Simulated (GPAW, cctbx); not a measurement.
# Reading charge transfer from structure factors

ZnS, P6_3mc (no. 186), a = 3.8550 Å, b = 3.8550 Å, c = 6.2931 Å, α = 90.00°, β = 90.00°, γ = 120.00°.

| atom | mult. | x | y | z |
| --- | --- | --- | --- | --- |
| Zn1 | 2 | 1/3 | 2/3 | 0.0012 |
| S1 | 2 | 1/3 | 2/3 | 0.3758 |

The structure was built from the wurtzite structure type, with a starting volume within about 10 % of a database entry's, and then relaxed; it need not be the stable form.

Absolute values of the static structure factors of the conventional cell from DFT (PBE, GPAW) against free spherical atoms, in electrons:

| hkl | d (Å) | free atoms | crystal |
| --- | --- | --- | --- |
| 100 | 3.338 | 38.72 | 38.87 |
| 002 | 3.147 | 57.03 | 57.08 |
| 101 | 2.949 | 32.76 | 32.58 |
| 102 | 2.290 | 25.78 | 25.75 |
| 110 | 1.927 | 63.55 | 63.42 |
| 103 | 1.776 | 49.63 | 49.49 |
| 200 | 1.669 | 29.67 | 29.42 |
| 112 | 1.644 | 44.60 | 44.45 |
| 201 | 1.613 | 26.55 | 26.68 |
| 004 | 1.573 | 22.39 | 22.54 |

**Question.** Which way does charge move, and which reflections show it best?

Project each element's phase sum on the total phase. |F| rises if density moves to atoms that scatter in phase and falls if it moves to atoms that scatter against it; the rule is for low angles, since changes of shape take over beyond. Where all elements are in phase the terms compete, and the compactness of the donor's and the acceptor's density matters too.

| hkl | Zn in phase | S in phase | change (e) | (%) |
| --- | --- | --- | --- | --- |
| 100 | +1.0 | +1.0 | +0.15 | +0.4 |
| 002 | +1.8 | +0.9 | +0.05 | +0.1 |
| 101 | +1.5 | -0.5 | -0.18 | -0.6 |
| 102 | +0.9 | +0.4 | -0.02 | -0.1 |
| 110 | +2.0 | +2.0 | -0.13 | -0.2 |
| 103 | +1.7 | +1.5 | -0.14 | -0.3 |
| 200 | +1.0 | +1.0 | -0.25 | -0.8 |
| 112 | +1.8 | +0.8 | -0.15 | -0.3 |

Low-angle reflections that set elements apart and change by more than 0.05 e: 101. The sign fits a gain of density on S and a loss on Zn. The best witness is 101, -0.6 %, where S enters with -0.5. The real-space density agrees: Voronoi charges Zn +0.29, S -0.29 e. The shortest bond, Zn–S, has Δρ = +0.09 e/Å³ at its midpoint, a covalent bond charge.

What the underlying runs cost (ZnS), on shared hosts:

| program | run | level | atoms | k-mesh | cutoff | hardware | wall time |
| --- | --- | --- | --- | --- | --- | --- | --- |
| GPAW | relaxation | PBE | 4 | 4×4×3 | 570 eV | 4 MPI ranks of Arm Neoverse N1 | 40 s |
| GPAW | SCF and density | PBE | 4 | 6×6×3 | 450 eV | 4 MPI ranks of Arm Neoverse N1 | 11 s |
| cctbx | structure factors | – | – | – | – | 1 thread of Arm Neoverse N1 | 0.4 s |

Each time is that of one step. Some steps read the files of earlier runs, which need not all be listed here.
